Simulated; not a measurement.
**Twisted Ti2CO2 MXene bilayer, 38.21° (70 atoms): cheaper and dearer calculations compared**

Aim: see how far forces, energy and gap of twisted Ti2CO2 MXene bilayer, 38.21° (70 atoms) move when the settings change, and what each change costs. A setting counts as converged where the r.m.s. difference of forces stays under 1 % of the r.m.s. force.

Method: Kohn-Sham DFT, PBE+D3(BJ), PAW (set soft_2), plane waves.

This is a report of a sequence of runs, with most program output left out.

## (1) Set-up

The cell holds 70 atoms: 14 C, 28 Ti and 28 O. Cell: a = 8.017 Å, b = 8.017 Å, c = 25.590 Å, α = 90.0°, β = 90.0°, γ = 120.0°. It derives from Ti2CO2 (Ti2CO2 MXene). Ti2CO2 MXene (a = 3.03 Å) under Ti2CO2 MXene (a = 3.03 Å), bilayer, commensurate cell of 7 unit cells a layer, twist 38.21 deg; facing planes 2.71 Å apart; 14 Å of vacuum; layers as built, displaced by a Gaussian of 0.01 Å. Regions: layer 1, 35 atoms (7 C, 14 Ti and 14 O); layer 2, 35 atoms (7 C, 14 Ti and 14 O). Vacuum lies along c.

What the set-up can't give: The main run has no spin polarisation, so moments on Ti can't form in it, and no Hubbard term.

## (2) Plane-wave single point

This run is the reference for what follows, at a cutoff of 420 eV.

Contents of input.yaml:

```yaml
crystal:
  lattice:
    - [8.0166, 0.0, 0.0]
    - [-4.0083, 6.94258, 0.0]
    - [0.0, 0.0, 25.59]
  atoms:
    - { symbol: C, position: [0.99938, 0.9974, 0.36049] }
    - { symbol: Ti, position: [0.19145, 0.23786, 0.41153] }
    - { symbol: Ti, position: [0.2358, 0.04488, 0.3087] }
    - { symbol: O, position: [0.23976, 0.04898, 0.4475] }
    - { symbol: O, position: [0.19, 0.23597, 0.27402] }
    - { symbol: C, position: [0.14139, 0.42534, 0.36026] }
    - { symbol: Ti, position: [0.33282, 0.66484, 0.41232] }
    - { symbol: Ti, position: [0.38043, 0.47414, 0.30975] }
[... 58 atom lines left out ...]
    - { symbol: Ti, position: [0.9031, 0.52342, 0.69089] }
    - { symbol: Ti, position: [0.95183, 0.7627, 0.58883] }
    - { symbol: O, position: [0.95102, 0.76169, 0.72561] }
    - { symbol: O, position: [0.90682, 0.5241, 0.55272] }
kpoints:
  mp_grid: { grid: [3, 3, 1] }
hamiltonian:
  xc: pbe
  dispersion: d3bj
scf:
  occupations: { method: fermi_dirac, width: 0.025 }
output:
  forces: true
  populations: true
  dos:
    method: { smearing: { sigma: 0.08 } }
    de: 0.1
    projected:
      site_lists:
        C: [C]
        O: [O]
        Ti: [Ti]
        layer_1: [0, 1, 2, 3, 4, 5, 6, 7, 8, 9, 10, 11, 12, 13, 14, 15, 16, 17, 18, 19, 20, 21, 22, 23, 24, 25, 26, 27, 28, 29, 30, 31, 32, 33, 34]
        layer_2: [35, 36, 37, 38, 39, 40, 41, 42, 43, 44, 45, 46, 47, 48, 49, 50, 51, 52, 53, 54, 55, 56, 57, 58, 59, 60, 61, 62, 63, 64, 65, 66, 67, 68, 69]
  eigenvalues: true
  write_density: true
  write_potential: true
  volumetric_format: npy
```

Launch:

```
$ dft run input.yaml --threads 4 --pin off --max-ram 8192MiB --backend cpu --events-out ev --progress --plain --runs-dir out
```

It took 1.8 min on 4 threads of Intel Xeon Platinum 8559C (Emerald Rapids), shared host; peak memory 5.5 GiB; 7.1 min of CPU time.

The program notes that it cut back its work space to fit the memory limit and the exchange-correlation potential is rough where the density is thin.

Read from the output:

```yaml
free_energy: -89483.5484 eV
free_energy_per_atom: -1278.3364 eV/atom
scf_cycles: 13
r_m_s_force_component: 0.1921 eV/Å
longest_force: 0.6804 eV/Å
fermi_energy: 3.672 eV
spacing_of_highest_filled_and_lowest_empty_level: 0.2813 eV
potential_in_mid_vacuum_over_the_fermi_level: 5.566 eV
potential_4p5_a_over_the_upper_face: 5.544 eV
potential_4p5_a_under_the_lower_face: 5.586 eV
spilling_of_the_projection: 0.003481
```

The r.m.s. force component of 0.19 eV/Å sets the scale for the differences below.

## (3) Cutoff 200 eV

The basis is cut, and this run measures the price in accuracy. It goes from 420 to 200 eV.

input.yaml, as its differences from that of step 2:

```diff
@@ -18,3 +18,3 @@
   dos:
-    method: { smearing: { sigma: 0.08 } }
+    method: { smearing: { sigma: 0.1 } }
     de: 0.1
@@ -28,4 +28,3 @@
   eigenvalues: true
-  write_density: true
-  write_potential: true
-  volumetric_format: npy
+basis:
+  ecutwfc: "200 eV"
```

Run time: 48 s. Hardware: 4 threads; peak memory 3.6 GiB; 3.1 min of CPU time.

The program notes that the cutoff lies under the one recommended for these potentials.

Forces differ from the reference by 653 meV/Å r.m.s., 340 % of their size, far over a tolerance of 1 %; the energy by +4718 meV/atom and the gap by -0.035 eV. The setting is coarser than the default on purpose.

## (4) Cutoff 350 eV

A lower cutoff means fewer plane waves; the question is what that does to the forces. It goes from 420 to 350 eV.

input.yaml, as its differences from that of step 3:

```diff
@@ -18,3 +18,3 @@
   dos:
-    method: { smearing: { sigma: 0.1 } }
+    method: { smearing: { sigma: 0.15 } }
     de: 0.1
@@ -29,2 +29,2 @@
 basis:
-  ecutwfc: "200 eV"
+  ecutwfc: "350 eV"
```

It took 80 s on 4 threads; peak memory 5.5 GiB; 5.2 min of CPU time.

Forces differ from the reference by 5.0 meV/Å r.m.s., 2.6 % of their size, over a tolerance of 1 %; the energy by +45 meV/atom.

## (5) Γ point alone

Γ alone is the cheapest sampling; it is sound only if the cell is large enough.

input.yaml, as its differences from that of step 4:

```diff
@@ -8,3 +8,3 @@
 kpoints:
-  mp_grid: { grid: [3, 3, 1] }
+  mp_grid: { grid: [1, 1, 1] }
 hamiltonian:
@@ -18,3 +18,3 @@
   dos:
-    method: { smearing: { sigma: 0.15 } }
+    method: { smearing: { sigma: 0.1 } }
     de: 0.1
@@ -28,3 +28 @@
   eigenvalues: true
-basis:
-  ecutwfc: "350 eV"
```

Wall time 12 s (4 threads); peak memory 1.9 GiB.

Forces differ from the reference by 162 meV/Å r.m.s., 84 % of their size, far over a tolerance of 1 %; the energy by +21 meV/atom and the gap by +0.14 eV. The setting is coarser than the default on purpose.

## (6) Cost against change

Differences are against the plane-wave reference (Kohn-Sham DFT, PBE+D3(BJ), PAW (set soft_2), plane waves), whose r.m.s. force component is 0.192 eV/Å. Energies are set beside the reference only for runs with its functional, potentials and electron count. Times are for 4 threads of Intel Xeon Platinum 8559C (Emerald Rapids), shared host. The reference's time includes grids, which some other runs skip.

```csv
run,"Δ force, r.m.s. (meV/Å)",share of r.m.s. force (%),Δ energy (meV/atom),Δ gap (eV),cycles,time,host memory (GiB)
reference,-,-,-,-,13,1.8 min,5.5
cutoff 200 eV,653,340,4718,-0.035,15,48 s,3.6
cutoff 350 eV,5.04,2.62,44.6,-6.0e-4,13,80 s,5.5
Γ point alone,162,84.4,21.3,0.144,13,12 s,1.9
```

## (7) What the reference run shows

The comparisons rest on this run, so its electronic structure is set out here.

Length of the force by element:

```csv
element,coordination,atoms,mean length of the force (eV/Å),spread,least,most
C,all,14,0.277,0.103,0.105,0.458
O,all,28,0.233,0.110,0.0904,0.529
Ti,all,28,0.380,0.151,0.0835,0.680
```

Löwdin charges by element (they lack the spilled electrons, 0.028 e an atom on average):

```csv
element,coordination,atoms,mean charge (e),spread,least,most
C,all,14,-0.904,0.0017,-0.906,-0.901
O,all,28,-0.606,0.0049,-0.613,-0.594
Ti,all,28,1.13,0.0048,1.12,1.14
```

By region:

```csv
region,atoms,mean length of the force (eV/Å)
layer 1,35,0.282
layer 2,35,0.319
```

States in the cell by windows of 1 eV, zero at the Fermi level; the larger projections on atomic orbitals stand beside the total:

```csv
from (eV),to (eV),total,layer 2,layer 1,Ti d,O p,C p,C s
-18,-12,0.0,0.0,0.0,0.0,0.0,0.0,0.0
-12,-11,3.9,2.3,1.6,0.2,0.1,0.0,2.2
-11,-10,17.5,9.6,7.9,2.9,0.3,0.3,10.8
-10,-9,6.6,2.1,4.5,1.5,0.1,0.0,4.6
-9,-7,0.0,0.0,0.0,0.0,0.0,0.0,0.0
-7,-6,11.5,6.4,5.0,2.8,5.7,1.6,0.1
-6,-5,64.8,32.8,31.8,16.0,39.8,5.2,0.3
-5,-4,89.6,43.5,45.4,18.2,61.0,6.4,0.9
-4,-3,22.6,11.8,10.7,6.7,9.0,6.1,0.1
-3,-2,35.7,18.0,17.3,9.8,9.8,14.7,0.1
-2,-1,25.2,11.8,13.2,7.2,6.3,10.8,0.1
-1,0,2.6,0.8,1.8,0.7,0.7,1.2,0.0
0,1,29.0,14.8,14.0,23.1,4.3,1.0,0.2
1,2,67.8,35.1,32.2,59.9,4.3,2.4,0.0
```

The curve was stored every 0.100 eV, coarse against its broadening of 0.08 eV, so these counts are rough.

Between -26 and -18 eV lie 56 more states.

The stored curve holds about 336 of the 560 electrons; the rest, give or take the few that broadening carries across the Fermi level, lie in deeper levels below its range.

The levels nearest the highest filled one (over half full), pooled over k-points and spins:

```csv
level less the highest filled one (eV),occupation
-0.815,2
-0.804,2
-0.136,2
-0.132,2
-0.0147,1.99
0,1.99
0.281,0.004
0.284,0.003
0.302,0.002
0.332,0.001
0.334,0
0.349,0
```

Planar average of the electrostatic potential energy along the normal, with the Fermi level as zero, after a running mean with a triangular window 4 Å wide at its base:

```csv
height (Å),potential energy (eV)
0.0,5.57
0.7,5.57
1.4,5.58
2.1,5.58
2.8,5.59
3.7,5.59
4.4,5.52
5.1,4.71
5.8,2.10
6.5,-2.31
7.3,-6.72
8.0,-9.01
8.7,-9.18
9.4,-9.09
10.2,-9.23
10.9,-7.84
11.7,-4.14
12.4,-0.46
13.1,-0.04
13.8,-3.22
14.5,-7.25
15.2,-9.21
16.1,-9.26
16.8,-9.29
17.5,-9.29
18.2,-7.50
18.9,-3.37
19.6,1.25
20.3,4.26
21.0,5.38
21.8,5.52
22.6,5.54
23.3,5.55
24.0,5.55
24.7,5.56
25.4,5.56
```

Electrostatic potential energy in the ca plane at fractional y = 0.045, with atoms of Ti and O within 0.2 Å of it. With pseudopotentials it is smooth inside the atoms' cores, unlike the true potential.

Ten even steps from '0' (-33 eV) to '9' (9 eV), each cell a mean:
```
99999999999999999998878752478889999999988887
99999999999999999998777787887778999999876456
99999999999999999987766788864457899999852013
99999999999999999975677788752136899999730001
99999999999999999975678888752136899999730001
99999999999999999998888888764457899999852013
99999999999999999999888876777778999999876557
99999999999999999998777776788888999998426788
99999999999999999998766777888888999996003888
99999999999999999998766788875567899998214788
99999999999999999963477888741126899999767778
99999999999999999820178888620004899999987667
99999999999999999930278888720015899999987667
99999999999999999986677888752136899999987777
99999999999999999987522578876666799999988888
99999999999999999985100158888730079999878888
99999999999999999984000048898710049999657778
99999999999999999985100158888830179999766677
99999999999999999987422478888876799999887677
99999999999999999998766775688888999999987777
99999999999999999999888730178889999999988886
99999999999999999999888720068889999999998886
```
Columns run along c (16.0 Å, from fractional 0.00 to 0.63 of the cell; values clipped at the 3rd and 97th percentile), rows up along a (8.0 Å). Atoms in or near the plane, at fractional coordinates: Ti at (0.31, 0.24), O at (0.45, 0.24), Ti at (0.59, 0.81).

Valence density in the ca plane at fractional y = 0.045, with atoms of Ti and O within 0.2 Å of it. It is the smooth field of the valence electrons, not physical close to the nuclei.

Ten steps, logarithmic in the rise over the least value, from '0' (0.0 e/Å³) to '9' (8.9 e/Å³), each cell a mean:
```
54322211000011223455532221100000000000000000
43333321000012344444332344310000000000000000
33454331000013787532223577531000000000000000
23665321000015899732223689741000000000000000
34665321000015899732223689741000000000000000
44443210000124787522223567531000000000000000
44322211001244443322235544310000000000000000
44322221002467532222368852100000000000000000
43223331112588642222489962100000000000000000
33444321002477642222478862100000000000000000
24776421001355432223346543210000000000000000
36898410000123333334333333210000000000000000
35897410000011233444432233210000000000000000
24665321000112223455432222100000000000000000
22334553100133322344433321100000000000000000
22246885211345432233356532100000000000000000
21247996311356532222357642100000000000000000
22246885211355432222346643210000000000000000
32234553101233333333334433210000000000000000
44322221000112223455432222100000000000000000
65321110000011123566542211100000000000000000
65321110000011123566543211000000000000000000
```
Columns run along c (16.0 Å, from fractional 0.37 to 1.00 of the cell), rows up along a (8.0 Å). Atoms in or near the plane, at fractional coordinates: O at (0.45, 0.24), Ti at (0.59, 0.81), O at (0.73, 0.81).

Mean Löwdin charges: C -0.90, O -0.61, Ti +1.13 e (they miss 0.35 % of the electrons, so they add up to more than the cell's charge). Just under the Fermi level the largest share is C p (54 % of the projected weight), just over it Ti d (74 % of the projected weight). The potential stands 5.54 eV above the Fermi level over the upper face and 5.59 eV under the lower one, a reading of the work function, with no dipole correction. The Fermi level falls in a spacing of 0.28 eV between levels, so it is uncertain by that much.

## (8) Distances and neighbours

These statistics describe the geometry on which the runs were made.

Normalised to the volume that the atoms fill. g(r), total and by pair (bins of 0.2 Å):

```csv
r (Å),total,O-O,O-Ti,O-C,Ti-Ti,Ti-C,C-C
1.90,2.60,0.00,8.10,0.00,0.00,0.00,0.00
2.10,1.85,0.00,0.19,0.00,0.00,11.20,0.00
2.30,0.37,0.00,0.00,0.00,0.00,2.33,0.00
2.50,0.00,0.00,0.00,0.00,0.00,0.00,0.00
2.70,0.08,0.30,0.00,0.20,0.00,0.00,0.00
2.90,1.34,0.17,0.00,7.90,0.17,0.00,0.69
3.10,3.29,7.10,0.00,0.00,10.09,0.00,13.35
3.30,0.07,0.44,0.00,0.00,0.00,0.00,0.00
3.50,0.46,0.12,1.38,0.00,0.00,0.00,0.00
3.70,1.51,0.40,2.20,0.00,0.00,4.63,0.00
3.90,0.09,0.30,0.13,0.00,0.00,0.00,0.00
4.10,0.69,0.00,0.27,3.77,0.00,0.00,0.00
4.30,0.37,0.13,0.25,0.00,1.69,0.00,0.00
4.50,0.09,0.46,0.00,0.00,0.11,0.00,0.00
4.70,2.50,1.42,6.30,0.00,0.10,1.51,0.00
4.90,0.78,0.20,0.14,0.19,0.20,4.06,0.00
5.10,0.88,0.18,0.05,5.08,0.18,0.00,0.00
5.30,1.49,2.59,0.16,0.34,4.87,0.00,4.69
5.50,0.19,0.15,0.31,0.43,0.00,0.00,0.00
5.70,0.25,1.01,0.00,0.31,0.21,0.00,0.00
5.90,0.15,0.20,0.14,0.13,0.14,0.22,0.00
6.10,0.95,1.89,0.24,0.50,1.89,0.29,3.51
6.30,1.30,0.48,3.50,0.23,0.12,0.29,0.00
6.50,0.90,1.43,0.16,0.21,0.27,3.39,0.00
6.70,0.63,0.00,0.25,3.19,0.02,0.22,0.00
6.90,0.51,0.20,0.49,0.20,1.51,0.28,0.00
7.10,0.95,0.17,1.99,0.18,0.12,1.45,0.06
7.30,0.47,0.31,0.27,1.46,0.35,0.17,0.35
```

Bonds by pair of elements; cutoffs follow the first minimum of g(r), held within bounds set by covalent radii, and pairs that aren't listed don't count as bonded:

```csv
pair A-B,cutoff (Å),bonds,mean length (Å),spread (Å),shortest (Å),B about A,A about B
O-Ti,2.64,84,1.97,0.014,1.94,3,3
Ti-C,2.64,84,2.19,0.015,2.15,3,6
```

How many atoms have how many bonded neighbours:

```csv
element,mean,3,6
C,6,0,14
O,3,28,0
Ti,6,0,28
```

Counting bonds as in the table, all C atoms have 6, all O atoms have 3 and all Ti atoms have 6 bonded neighbours.

Local excerpt of 16 atoms (numbers count through the whole input) about Ti32, which bears the longest force; x, y, z are measured from there.

```csv
atom,x,y,z,distance (Å),bonds,Löwdin charge (e),Fx,Fy,Fz (eV/Å)
Ti32,0.00,0.00,0.00,0.00,6,1.13,-0.511,-0.230,-0.386
O34,1.12,-1.32,0.90,1.95,3,-0.60,0.260,-0.082,-0.083
O4,0.57,1.65,0.91,1.97,3,-0.60,-0.008,0.001,-0.204
O24,-1.74,-0.35,0.89,1.99,3,-0.61,0.206,-0.011,-0.189
C1,-1.15,1.29,-1.32,2.18,6,-0.90,-0.068,0.255,-0.046
C11,1.71,0.32,-1.34,2.19,6,-0.90,-0.052,-0.124,0.317
C31,-0.58,-1.67,-1.33,2.21,6,-0.90,0.059,0.087,0.128
Ti12,2.26,1.98,-0.02,3.00,6,1.12,0.425,-0.018,-0.105
Ti2,-0.58,2.96,-0.01,3.02,6,1.12,-0.376,-0.179,-0.217
Ti27,0.56,-2.97,0.00,3.03,6,1.13,-0.191,-0.264,-0.272
Ti7,2.85,-1.02,0.01,3.03,6,1.13,0.044,0.231,-0.185
Ti22,-2.88,0.97,-0.01,3.04,6,1.13,0.129,0.100,-0.028
Ti17,-2.33,-2.01,-0.01,3.08,6,1.12,0.535,0.304,-0.102
Ti3,0.55,1.62,-2.65,3.15,6,1.13,0.056,0.153,0.251
Ti33,1.13,-1.34,-2.64,3.17,6,1.13,-0.065,0.018,0.350
Ti23,-1.75,-0.34,-2.65,3.19,6,1.14,0.182,-0.101,0.424
```

The column of bonds counts only the pairs O-Ti within 2.64 Å, Ti-C within 2.64 Å; other neighbours, such as metal atoms beside each other in a compound, aren't counted, and periodic images can show an atom twice.

## (9) What came out

| Quantity | Value |
| --- | --- |
| free energy per atom | -1278.3364 eV/atom |
| r.m.s. force component | 0.1921 eV/Å |
| gap (highest filled to lowest empty level) | 0.2813 eV |
| potential in mid-vacuum, over the Fermi level | 5.566 eV |
| wall time of the 4 DFT runs | 4.2 min |

In words: No finished run tests a higher cutoff or a denser k-mesh on its own, so convergence there is open. Of the numerical variants, cutoff 350 eV (2.6 %), Γ point alone (84 %) and cutoff 200 eV (340 %) lie over 1 %.

Between filled and empty levels lie 0.281 eV (on the run's k-points); a semilocal functional tends to put such gaps too low. The potential stands 5.54 eV above the Fermi level over the upper face and 5.59 eV under the lower one, a reading of the work function, with no dipole correction. The Fermi level falls in a spacing of 0.28 eV between levels, so it is uncertain by that much. Counting bonds as in the table, all C atoms have 6, all O atoms have 3 and all Ti atoms have 6 bonded neighbours.

Caveats: The geometry was built by rule, was displaced at random and isn't relaxed at this level: its force components are 0.19 eV/Å r.m.s.

[Logs are printed without paths, hosts, clocks, repeated set-up lines and the standing remarks that a program may print on its own settings, such as how far it seeks lower states.]

[Hosts, paths, dates, database ids (printed as entryN), source tags and the programs' standing remarks are cut or masked in the printed files.]
